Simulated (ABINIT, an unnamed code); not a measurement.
## How the form of the self-energy moves the gap of AlGaP2 (zincblende [001] superlattice) (P-4m2)

How much does the gap of AlGaP2 (zincblende [001] superlattice) (P-4m2) depend on the approximation to the self-energy?

Calculated with ABINIT 10.8.3; LDA and many-body steps on it, plane waves.

The structure was built from a prototype and need not be the compound's stable phase.

## (1) The structure

The structure is tetragonal, space group P-4m2 (No. 115). The conventional cell has a = 3.832 Å, b = 3.832 Å, c = 5.405 Å, α = 90.00°, β = 90.00°, γ = 90.00°. Nearest to Ga lie 4 P at 2.34 Å. Nearest to P lie 2 Ga at 2.34 Å and 2 Al at 2.35 Å. Al has 4 P at 2.35 Å nearest. It derives from GaP. Farther neighbours are not listed.

The structure was relaxed with LDA. The structure type comes from a generator and need not be one that this composition takes. The runs that relaxed it are not among those shown.

## (2) Empty states on the mesh, 4×4×4 mesh, 317 bands

This step: ABINIT 10.8.3; DFT, LDA, plane waves, norm-conserving pseudopotentials.

The sums over transitions need many empty states on a uniform mesh; this step solves for them.

Contents of run.abi:

```
acell 3*1.0 Angstrom
rprim 
  3.831797478269 -0.000000000000 -0.000000000000
  -0.000000000000 3.831797478269 0.000000000000
  -0.000000000000 0.000000000000 5.404841216857
ntypat 3
znucl 31 15 13
natom 4
typat 1 2 3 2
xred 
  0.000000000000 0.000000000000 0.125000000000
  0.500000000000 0.000000000000 0.374249172141
  0.500000000000 0.500000000000 0.625000000000
  0.000000000000 0.500000000000 0.875750827859
pp_dirpath "pseudos"
pseudos "Ga.upf, P.upf, Al.upf"
ecut 45
ngkpt 4 4 4
nshiftk 1
shiftk 0 0 0
kptopt 1
chksymbreak 0
iscf -2
irdden 1
istwfk *1
nband 317
nbdbuf 28
tolwfr 1e-09
nstep 60
prtvol 0
indata_prefix "in"
outdata_prefix "out"
tmpdata_prefix "tmp"
```

Run with:

```bash
OMP_NUM_THREADS=1 mpirun -n 4 abinit run.abi > log
```

Numbers of over 12 decimals in the logs are rounded to 6 here.

Log:

```text
.Version 10.8.3 of ABINIT. v10.8.2 released Aug 2026.

 Symmetries : space group P-4 m 2 (#115); Bravais tP (primitive tetrag.)
[... echo of the input left out ...]
== DATASET  1 ==================================================================
-   mpi_nproc: 4, omp_nthreads: 1 (-1 if OMP is not activated)

--- !DatasetInfo
iteration_state: {dtset: 1, }
dimensions: {natom: 4, nkpt: 18, mband: 317, nsppol: 1, nspinor: 1, nspden: 1, mpw: 7774, }
cutoff_energies: {ecut:  45.0, pawecutdg:  -1.0, }
[...]
4.72649    4.73637    4.73637    4.75309    4.75453    4.75453    4.75492    4.76149
   4.79955    4.81369    4.81370    4.81571    4.82716    4.83215    4.84695    4.86818
   4.87143    4.87371    4.87461    4.87701    4.88369
 prteigrs : prtvol=0 or 1, do not print more k-points.

== END DATASET(S) ==============================================================
================================================================================

 -outvars: echo values of variables after computation  --------
            nband         317
             nkpt          18
          spgroup         115
 [... the other variables as echoed above ...]

 Calculation completed.
```

Elapsed: 9.3 min, on 4 MPI ranks of Arm Neoverse V2, shared host; peak memory 0.99 GiB.

Numbers from this step:

| Property | Result |
| --- | --- |
| gap | 1.440 eV |
| k of the valence top | 0, 0, 0 |
| k of the conduction bottom | 0.5, 0.5, 0 |
| least direct gap | 1.496 eV |
| k points computed | 18 |
| lowest point of the top converged band, above the valence top | 119.0700 eV |

On this mesh the gap is 1.440 eV.

The density comes from a self-consistent run that is not shown.

## (3) Screening, 4×4×4 mesh, 128 bands, screening to 176.9 eV

The RPA dielectric matrix is built and inverted for each q.

This step: RPA screening on LDA, plane waves, norm-conserving pseudopotentials.

Edit run.abi of step 2 so:

```diff
@@ -22,10 +22,11 @@
 chksymbreak 0
-iscf -2
-irdden 1
 istwfk *1
-nband 317
-nbdbuf 28
-tolwfr 1e-09
-nstep 60
-prtvol 0
+occopt 1
+irdwfk 1
+optdriver 3
+nband 128
+ecuteps 6.5
+inclvkb 2
+awtr 1
+symchi 1
 indata_prefix "in"
```

Log:

```text
.Version 10.8.3 of ABINIT. v10.8.2 released Aug 2026.

 Symmetries : space group P-4 m 2 (#115); Bravais tP (primitive tetrag.)
[... echo of the input left out ...]
== DATASET  1 ==================================================================
-   mpi_nproc: 4, omp_nthreads: 1 (-1 if OMP is not activated)

--- !DatasetInfo
iteration_state: {dtset: 1, }
dimensions: {natom: 4, nkpt: 18, mband: 128, nsppol: 1, nspinor: 1, nspden: 1, mpw: 7774, }
cutoff_energies: {ecut:  45.0, pawecutdg:  -1.0, }
electrons: {nelect:   3.40000000E+01, charge:   0.00000000E+00, occopt:   1.00000000E+00, tsmear:   1.00000000E-02, }

 SCREENING: Calculation of the susceptibility and dielectric matrices

 Based on a program developped by R.W. Godby, V. Olevano, G. Onida, and L. Reining.
 Incorporated in ABINIT by V. Olevano, G.-M. Rignanese, and M. Torrent.
.Using double precision arithmetic ; gwpc =  8

[... cell and pseudopotentials left out ...]
--------------------------------------------------------------------------------

 ==== K-mesh for the wavefunctions ====
 Number of points in the irreducible wedge :    18
[... list of points left out ...]
 Together with  8 symmetry operations and time-reversal symmetry
 yields    64 points in the full Brillouin Zone.

 ==== Q-mesh for the screening function ====
 Number of points in the irreducible wedge :    18
[... list of points left out ...]
 Together with  8 symmetry operations and time-reversal symmetry
 yields    64 points in the full Brillouin Zone.

 setmesh: FFT mesh size selected  =    36x   36x   48
          total number of points  =        62208

 vcoul_init : cutoff-mode = AUXILIARY_FUNCTION
 q-points for optical limit:   1
     1)      0.000010    0.000020    0.000030

- screening: taking advantage of time-reversal symmetry
- Maximum band index for partially occupied states nbvw = 17
- Remaining bands to be divided among processors   nbcw = 111
- Number of bands treated by each node ~27

 Number of electrons calculated from density =   34.0000; Expected =   34.0000
 average of density, n =  0.063488
 r_s =    1.5550
 omega_plasma =   24.3054 [eV]

 calculating chi0 at frequencies [eV] :
  1    0.000000E+00    0.000000E+00
  2    0.000000E+00    2.430540E+01

--------------------------------------------------------------------------------
  q-point number  1        q = ( 0.000000, 0.000000, 0.000000) [r.l.u.]
--------------------------------------------------------------------------------
[... chi0 elements left out ...]
 For q-point:  0.000010 0.000020 0.000030
  dielectric constant =  11.0611
  dielectric constant without local fields =  12.3881

  Average fulfillment of the sum rule on Im[epsilon] for q-point    1 :     48.35  [%]
[... wings left out ...]
  q-point number  2        q = ( 0.250000, 0.000000, 0.000000) [r.l.u.]
--------------------------------------------------------------------------------
[... chi0 elements left out ...]
  Average fulfillment of the sum rule on Im[epsilon] for q-point    2 :     52.91  [%]

 [... 16 further q-points ...]
```

It took 5.8 min on 4 MPI ranks; peak memory 4 GiB.

Numbers from this step:

```yaml
eps_infinity_with_local_fields_on_this_mesh_along_the_program_s_q_direction: 11.06
the_same_without_local_fields: 12.39
plasma_frequency: 24.31 eV
plane_waves_in_the_screening_matrix: 403
```

Local fields lower ε∞ by 11 %. On a Γ-centred mesh this coarse the value itself is usually too large, while a short band sum pulls it down.

## (4) G0W0, Godby-Needs plasmon pole

The self-energy is evaluated for the states that the input lists, and the levels follow from it, in one-shot runs by the linearised quasiparticle equation.

This step: G0W0 on LDA, plane waves, norm-conserving pseudopotentials.

Edit run.abi of step 3 so:

```diff
@@ -25,8 +25,17 @@
 irdwfk 1
-optdriver 3
+optdriver 4
 nband 128
+gwcalctyp 0
+ecutsigx 45
+symsigma 1
+nkptgw 2
+kptgw 
+  0.0000000000 0.0000000000 0.0000000000
+  0.5000000000 0.5000000000 0.0000000000
+bdgw 
+  16 19
+  15 19
 ecuteps 6.5
-inclvkb 2
-awtr 1
-symchi 1
+irdscr 1
+ppmodel 1
 indata_prefix "in"
```

Log:

```text
.Version 10.8.3 of ABINIT. v10.8.2 released Aug 2026.

 Symmetries : space group P-4 m 2 (#115); Bravais tP (primitive tetrag.)
[... echo of the input left out ...]
== DATASET  1 ==================================================================
-   mpi_nproc: 4, omp_nthreads: 1 (-1 if OMP is not activated)

--- !DatasetInfo
iteration_state: {dtset: 1, }
dimensions: {natom: 4, nkpt: 18, mband: 128, nsppol: 1, nspinor: 1, nspden: 1, mpw: 7774, }
cutoff_energies: {ecut:  45.0, pawecutdg:  -1.0, }
electrons: {nelect:   3.40000000E+01, charge:   0.00000000E+00, occopt:   1.00000000E+00, tsmear:   1.00000000E-02, }

 SIGMA: Calculation of the GW corrections

 Based on a program developped by R.W. Godby, V. Olevano, G. Onida, and L. Reining.
 Incorporated in ABINIT by V. Olevano, G.-M. Rignanese, and M. Torrent.
.Using double precision arithmetic ; gwpc =  8

[... cell and pseudopotentials left out ...]
--------------------------------------------------------------------------------

 ==== K-mesh for the wavefunctions ====
 Number of points in the irreducible wedge :    18
[... list of points left out ...]
 Together with  8 symmetry operations and time-reversal symmetry
 yields    64 points in the full Brillouin Zone.

 ==== Q-mesh for screening function ====
 Number of points in the irreducible wedge :    18
[... list of points left out ...]
 Together with  8 symmetry operations and time-reversal symmetry
 yields    64 points in the full Brillouin Zone.

 vcoul_init : cutoff-mode = AUXILIARY_FUNCTION
 q-points for optical limit:   1
     1)      0.000010    0.000020    0.000030
 setmesh: FFT mesh size selected  =    45x   45x   64
          total number of points  =       129600

 Number of electrons calculated from density =   34.0000; Expected =   34.0000
 average of density, n =  0.063488
 r_s =    1.5550
 omega_plasma =   24.3054 [eV]

 === KS Band Gaps ===
  >>>> For spin  1
   Minimum direct gap =   1.4955 [eV], located at k-point      :   0.0000  0.0000  0.0000
   Fundamental gap    =   1.4397 [eV], Top of valence bands at :   0.0000  0.0000  0.0000
                                       Bottom of conduction at :   0.5000  0.5000  0.0000
 SIGMA fundamental parameters:
 PLASMON POLE MODEL  1
 number of plane-waves for SigmaX                 7731
 number of plane-waves for SigmaC and W            403
 number of plane-waves for wavefunctions          7731
 number of bands                                   128
 number of independent spin polarizations            1
 number of spinorial components                      1
 number of k-points in IBZ                          18
 number of q-points in IBZ                          18
 number of symmetry operations                       8
 number of k-points in BZ                           64
 number of q-points in BZ                           64
 number of frequencies for dSigma/dE                 9
 frequency step for dSigma/dE [eV]                0.25
 number of omega for Sigma on real axis              0
 max omega for Sigma on real axis  [eV]           0.00
 zcut for avoiding poles [eV]                     0.10

 EPSILON^-1 parameters (SCR file):
 dimension of the eps^-1 matrix on file            403
 dimension of the eps^-1 matrix used               403
 number of plane-waves for wavefunctions          7731
 number of bands                                   128
 number of q-points in IBZ                          18
 number of frequencies                               2
 number of real frequencies                          1
 number of imag frequencies                          1

 matrix elements of self-energy operator (all in [eV])

 Perturbative Calculation

--- !SelfEnergy_ee
iteration_state: {dtset: 1, }
kpoint     : [   0.000,    0.000,    0.000, ]
spin       : 1
KS_gap     :    1.495
QP_gap     :    2.316
Delta_QP_KS:    0.821
data: !SigmaeeData |
     Band     E0 <VxcDFT>   SigX SigC(E0)      Z dSigC/dE  Sig(E)    E-E0       E
       16   4.796 -12.580 -14.635   1.332   0.774  -0.292 -13.140  -0.560   4.236
       17   4.796 -12.580 -14.635   1.332   0.774  -0.292 -13.140  -0.560   4.236
       18   6.291  -9.593  -5.643  -3.622   0.798  -0.253  -9.331   0.261   6.553
       19   6.525 -11.318  -6.997  -3.635   0.793  -0.261 -10.774   0.544   7.069

--- !SelfEnergy_ee
iteration_state: {dtset: 1, }
kpoint     : [   0.500,    0.500,    0.000, ]
spin       : 1
KS_gap     :    3.850
QP_gap     :    4.856
Delta_QP_KS:    1.006
data: !SigmaeeData |
     Band     E0 <VxcDFT>   SigX SigC(E0)      Z dSigC/dE  Sig(E)    E-E0       E
       15   2.327 -11.480 -14.308   2.048   0.764  -0.309 -12.076  -0.596   1.731
       16   2.327 -11.480 -14.308   2.048   0.764  -0.309 -12.076  -0.596   1.731
       17   2.386 -10.990 -14.055   2.101   0.762  -0.312 -11.725  -0.735   1.651
       18   6.236  -9.313  -5.401  -3.574   0.801  -0.248  -9.042   0.271   6.506
       19   6.236  -9.313  -5.401  -3.574   0.801  -0.248  -9.042   0.271   6.506

== END DATASET(S) ==============================================================
================================================================================

 -outvars: echo values of variables after computation  --------
           etotal      0.0000000000E+00
            nband         128
             nkpt          18
          spgroup         115
 [... the other variables as echoed above ...]

 Calculation completed.
```

The job ended after 38 s (4 MPI ranks; peak memory 3.6 GiB).

Numbers from this step:

| Property | Result |
| --- | --- |
| G0W0 gap on the points computed | 2.270 eV |
| starting gap on the mesh | 1.440 eV |
| k of the valence top | 0, 0, 0 |
| k of the conduction bottom | 0.5, 0.5, 0 |
| Z at the valence top | 0.774 |
| Z at the conduction bottom | 0.801 |
| least direct G0W0 gap on the computed points | 2.317 eV |

The gap on the mesh goes from 1.44 eV to 2.27 eV, a correction of +0.83 eV.

## (5) G0W0, von der Linden-Horsch plasmon pole

Edit run.abi of step 4 so:

```diff
@@ -39,3 +39,3 @@
 irdscr 1
-ppmodel 1
+ppmodel 3
 indata_prefix "in"
```

Log:

```text
.Version 10.8.3 of ABINIT. v10.8.2 released Aug 2026.

 Symmetries : space group P-4 m 2 (#115); Bravais tP (primitive tetrag.)
[... echo of the input left out ...]
== DATASET  1 ==================================================================
-   mpi_nproc: 4, omp_nthreads: 1 (-1 if OMP is not activated)

--- !DatasetInfo
iteration_state: {dtset: 1, }
dimensions: {natom: 4, nkpt: 18, mband: 128, nsppol: 1, nspinor: 1, nspden: 1, mpw: 7774, }
cutoff_energies: {ecut:  45.0, pawecutdg:  -1.0, }
electrons: {nelect:   3.40000000E+01, charge:   0.00000000E+00, occopt:   1.00000000E+00, tsmear:   1.00000000E-02, }

 SIGMA: Calculation of the GW corrections

 Based on a program developped by R.W. Godby, V. Olevano, G. Onida, and L. Reining.
 Incorporated in ABINIT by V. Olevano, G.-M. Rignanese, and M. Torrent.
.Using double precision arithmetic ; gwpc =  8

[... cell and pseudopotentials left out ...]
--------------------------------------------------------------------------------

 ==== K-mesh for the wavefunctions ====
 Number of points in the irreducible wedge :    18
[... list of points left out ...]
 Together with  8 symmetry operations and time-reversal symmetry
 yields    64 points in the full Brillouin Zone.

 ==== Q-mesh for screening function ====
 Number of points in the irreducible wedge :    18
[... list of points left out ...]
 Together with  8 symmetry operations and time-reversal symmetry
 yields    64 points in the full Brillouin Zone.

 vcoul_init : cutoff-mode = AUXILIARY_FUNCTION
 q-points for optical limit:   1
     1)      0.000010    0.000020    0.000030
 setmesh: FFT mesh size selected  =    45x   45x   64
          total number of points  =       129600

 Number of electrons calculated from density =   34.0000; Expected =   34.0000
[...]
number of omega for Sigma on real axis              0
 max omega for Sigma on real axis  [eV]           0.00
 zcut for avoiding poles [eV]                     0.10

 EPSILON^-1 parameters (SCR file):
 dimension of the eps^-1 matrix on file            403
 dimension of the eps^-1 matrix used               403
 number of plane-waves for wavefunctions          7731
 number of bands                                   128
 number of q-points in IBZ                          18
 number of frequencies                               2
 number of real frequencies                          1
 number of imag frequencies                          1

 matrix elements of self-energy operator (all in [eV])

 Perturbative Calculation

--- !SelfEnergy_ee
iteration_state: {dtset: 1, }
kpoint     : [   0.000,    0.000,    0.000, ]
spin       : 1
KS_gap     :    1.495
QP_gap     :    2.343
Delta_QP_KS:    0.847
data: !SigmaeeData |
     Band     E0 <VxcDFT>   SigX SigC(E0)      Z dSigC/dE  Sig(E)    E-E0       E
       16   4.796 -12.580 -14.635   0.899   0.828  -0.207 -13.538  -0.958   3.838
       17   4.796 -12.580 -14.635   0.899   0.828  -0.207 -13.538  -0.958   3.838
       18   6.291  -9.593  -5.643  -4.079   0.853  -0.172  -9.703  -0.111   6.181
[...]
--- !SelfEnergy_ee
iteration_state: {dtset: 1, }
kpoint     : [   0.500,    0.500,    0.000, ]
spin       : 1
KS_gap     :    3.850
QP_gap     :    4.964
Delta_QP_KS:    1.114
data: !SigmaeeData |
     Band     E0 <VxcDFT>   SigX SigC(E0)      Z dSigC/dE  Sig(E)    E-E0       E
[...]
18   6.236  -9.313  -5.401  -4.040   0.855  -0.169  -9.423  -0.109   6.126
       19   6.236  -9.313  -5.401  -4.040   0.855  -0.169  -9.423  -0.109   6.126

== END DATASET(S) ==============================================================
================================================================================

 -outvars: echo values of variables after computation  --------
           etotal      0.0000000000E+00
            nband         128
             nkpt          18
          spgroup         115
 [... the other variables as echoed above ...]

 Calculation completed.
```

Run time: 20 s. Hardware: 4 MPI ranks; peak memory 3.2 GiB.

This step gave:

| Item | Value |
| --- | --- |
| G0W0 gap on the points computed | 2.288 eV |
| starting gap on the mesh | 1.440 eV |
| k of the valence top | 0, 0, 0 |
| k of the conduction bottom | 0.5, 0.5, 0 |
| Z at the valence top | 0.828 |
| Z at the conduction bottom | 0.855 |
| least direct G0W0 gap on the computed points | 2.343 eV |

Against G0W0 in ABINIT (4×4×4 mesh, 128 bands, screening to 176.9 eV, Godby-Needs plasmon pole), the gap moves by +0.018 eV.

(Part 1 of 2 ends here.)

[Paths, hosts, dates, memory and timing lines, banners, echoed tables and standing remarks are left out of the program output.]

[Logs are printed without paths, hosts, clocks, repeated set-up lines and the standing remarks that a program may print on its own settings, such as how far it seeks lower states.]

[Runs of the session that timed out or met a known fault of the program may be left out.]

[Hosts, paths, dates, database ids (printed as entryN), source tags and the programs' standing remarks are cut or masked in the printed files.]

[G0W0 gaps are taken among the corrected bands and points alone; a level outside them can change the order at an edge.]

[Where the unnamed code stands beside ABINIT at settings called matched, ABINIT's density can come from a denser mesh and the files from another edition; pairs whose starting gaps differed by over 0.03 eV were left out, so agreement reads better than it is.]
